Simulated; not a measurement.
# HgSe (model cell, started as NiAs type): from the cell to its phonons, part 2 of 2

Wanted: phonon frequencies of HgSe (model cell, started as NiAs type) and what follows from them.

DFT PBEsol, scalar-relativistic, plane waves, PAW; PAW set soft_1.

So far. Step 3 (Tight relaxation): The forces vanish by symmetry and the pressure is 0.000 GPa, within the tolerances set. The cell now holds 23.27 Å³/atom. Step 4 (Modes at Γ): Before it was imposed, the acoustic sum rule was missed by 7.2e-5 eV/Å². Small misses are needed for a sound result but don't prove that mesh and cutoff are converged. The lowest optical mode is real, 45.7 cm⁻¹. The relaxed cell has a = 3.964, c = 6.842 Å (conventional setting).

The structure was built from a prototype and need not be the compound's stable phase.

## 5. The dispersion (continued)

The partial phonon density of states has structure finer than the step of the table below, so its rows give means over 5 cm⁻¹, whole bins alone (the curve runs from -62.4 to 170 cm⁻¹). Peaks (cm⁻¹: height): Hg 46.0: 0.117, 57.7: 0.141, 76.8: 0.118; Se -34.6: 0.0238, 43.1: 0.0415, 126.6: 0.0966, 150.0: 0.0699.

Phonopy on the run's constants, 17x17x9 mesh, Gaussian sigma 2.0 cm-1. Interpolated from a 3×3×2 q mesh. Partial phonon density of states against wavenumber; means over each step; values in 1/cm⁻¹/cell:

```
wavenumber (cm⁻¹)       Hg       Se
              -55   2.3e-5   7.5e-4
              -50   2.3e-4  0.00496
              -45   9.0e-4   0.0123
              -40  0.00141   0.0165
              -35  0.00163   0.0224
              -30  0.00149   0.0167
              -25  0.00153   0.0101
              -20  0.00160  0.00890
              -15   9.5e-4  0.00532
              -10  0.00186  0.00296
               -5  0.00254  0.00286
                0   7.4e-4   5.7e-4
                5  0.00257  0.00230
               10  0.00760  0.00684
               15   0.0105  0.00782
               20   0.0168   0.0122
               25   0.0323   0.0187
               30   0.0553   0.0262
               35   0.0741   0.0308
               40   0.0937   0.0378
               45    0.114   0.0381
               50   0.0962   0.0246
               55    0.109   0.0221
               60    0.112   0.0258
               65   0.0535   0.0251
               70   0.0425   0.0232
               75   0.0877   0.0252
               80   0.0816   0.0267
               85   0.0288   0.0271
               90   0.0282   0.0293
               95   0.0184   0.0314
              100   0.0176   0.0429
              105   0.0156   0.0420
              110   0.0132   0.0479
              115   0.0108   0.0480
              120   0.0116   0.0605
              125   0.0132   0.0878
              130   0.0109   0.0872
              135  0.00640   0.0583
              140  0.00464   0.0428
              145  0.00562   0.0516
              150  0.00733   0.0630
              155  0.00283   0.0214
              160   1.6e-4  0.00107
              165   7.0e-7   2.1e-6
```

Symmetry leaves 6 wavevectors to solve. The lowest mode among them, the acoustic zeros apart, lies at q = (0, 0.333, 0) and is imaginary, 49.7i cm⁻¹, so the energy falls along it.

## 6. Isotope substitution

An isotope changes the mass and not the force constants, so no new electronic calculation is needed; the shifts show which modes move this element.

The same force constants with the mass of Se changed from 78.971 to 81.917 u (phonopy, no LO-TO term). Both lists are sorted by frequency; levels can cross, so a row need not hold one and the same mode. Modes under 3 cm⁻¹ are left out. Isotope shifts, by row, the first 40 of 45 rows:

```
            q  rank  natural mass (cm⁻¹)  changed mass (cm⁻¹)
        0 0 0     4                45.72                44.89
        0 0 0     5                45.72                44.89
        0 0 0     6                50.06                50.06
        0 0 0     7                50.06                50.06
        0 0 0     8                85.02                83.92
        0 0 0     9                97.71                96.44
        0 0 0    10                97.71                96.44
        0 0 0    11                  105                  105
        0 0 0    12                128.9                126.6
     0 0 -0.5     1                -8.79                -8.72
     0 0 -0.5     2                -8.79                -8.72
     0 0 -0.5     3                -8.79                -8.72
     0 0 -0.5     4                -8.79                -8.72
     0 0 -0.5     5                73.61                73.34
     0 0 -0.5     6                73.61                73.34
     0 0 -0.5     7                81.15                 80.3
     0 0 -0.5     8                81.15                 80.3
     0 0 -0.5     9                81.15                 80.3
     0 0 -0.5    10                81.15                 80.3
     0 0 -0.5    11                  116                114.4
     0 0 -0.5    12                  116                114.4
   0 0.3333 0     1               -49.67               -48.85
   0 0.3333 0     2                24.66                24.55
   0 0.3333 0     3                 37.1                36.48
   0 0.3333 0     4                45.94                45.85
   0 0.3333 0     5                55.63                55.63
   0 0.3333 0     6                60.07                   60
   0 0.3333 0     7                60.84                60.64
   0 0.3333 0     8                82.11                81.85
   0 0.3333 0     9                119.8                  118
   0 0.3333 0    10                125.1                123.2
   0 0.3333 0    11                132.9                130.7
   0 0.3333 0    12                143.2                141.1
0 0.3333 -0.5     1                35.27                35.12
0 0.3333 -0.5     2                35.27                35.12
0 0.3333 -0.5     3                43.67                43.52
0 0.3333 -0.5     4                43.67                43.52
0 0.3333 -0.5     5                73.53                73.32
0 0.3333 -0.5     6                73.53                73.32
0 0.3333 -0.5     7                91.16                89.93
```

A mode of this element alone would shift by -1.81 %. The highest zone-centre frequency without the field goes from 128.9 to 126.6 cm⁻¹ (-1.8 %). The product of the frequency ratios over all optical modes at Γ is 0.910; the product rule, (m/m′)^(3k/2) (M′/M)^(3/2) with k = 2 such atoms and M the mass of the cell, gives 0.910.

## 7. Summary of results

```
space group after relaxation (within 0.01 Å)            : P6_3/mmc
volume per atom                                         : 23.3 Å³
electronic character                                    : no gap on this mesh
highest optical mode at the zone centre (no LO-TO term) : 129 cm⁻¹
lowest optical zone-centre mode                         : 45.7 cm⁻¹
lowest mode on the q mesh (acoustic modes at Γ apart)   : -49.7 cm⁻¹
highest frequency on the path or at a solved wavevector : 156 cm⁻¹
imaginary modes on the 3×3×2 q mesh                     : yes
```

What this shows: Modes are clearly imaginary (beyond 10i cm⁻¹) at 2 of the 6 irreducible wavevectors, most at q = (0, 0.333, 0) (49.7i cm⁻¹), so this structure is not a minimum of the energy. The optical modes at Γ span 46 to 129 cm⁻¹. The highest mode in this list at Γ, 128.9 cm⁻¹, is mostly motion of Se (100 % of the kinetic energy). With no gap, or one that is small against the smearing, the frequencies hang on the k mesh and the smearing, most of all near Kohn anomalies. Spin-orbit coupling is left out, which can matter for the heavy elements here. The PAW files were made for PBE and serve the other functionals too. The starting cell was built on a prototype and not taken from a measurement, so the phase need not exist. These are harmonic frequencies at zero temperature: anharmonic shifts, linewidths and thermal expansion are left out.

Measured cost of this study's runs, whether or not they are used above (PBEsol, HgSe, cutoff 420 eV), all on 4 threads of Arm Neoverse V2, shared host:

| run | atoms | k-mesh | q-mesh | runs | wall time |
| --- | --- | --- | --- | --- | --- |
| SCF | 4 | 6×6×4 | – | 1 | 1.5 s |
| cell relaxation | 4 | 12×12×6 | – | 2 | 14 to 21 s each |
| DFPT phonons | 4 | 12×12×6 | – | 1 | 2.1 min |
| DFPT phonons | 4 | 12×12×6 | 3×3×2 | 1 | 14 min |
| SCF | 12 | 10×6×10 | – | 8 | 59 s to 2.3 min each |

[Logs are printed without paths, hosts, clocks, repeated set-up lines and the standing remarks that a program may print on its own settings, such as how far it seeks lower states.]

[Hosts, paths, dates, database ids (printed as entryN), source tags and the programs' standing remarks are cut or masked in the printed files.]
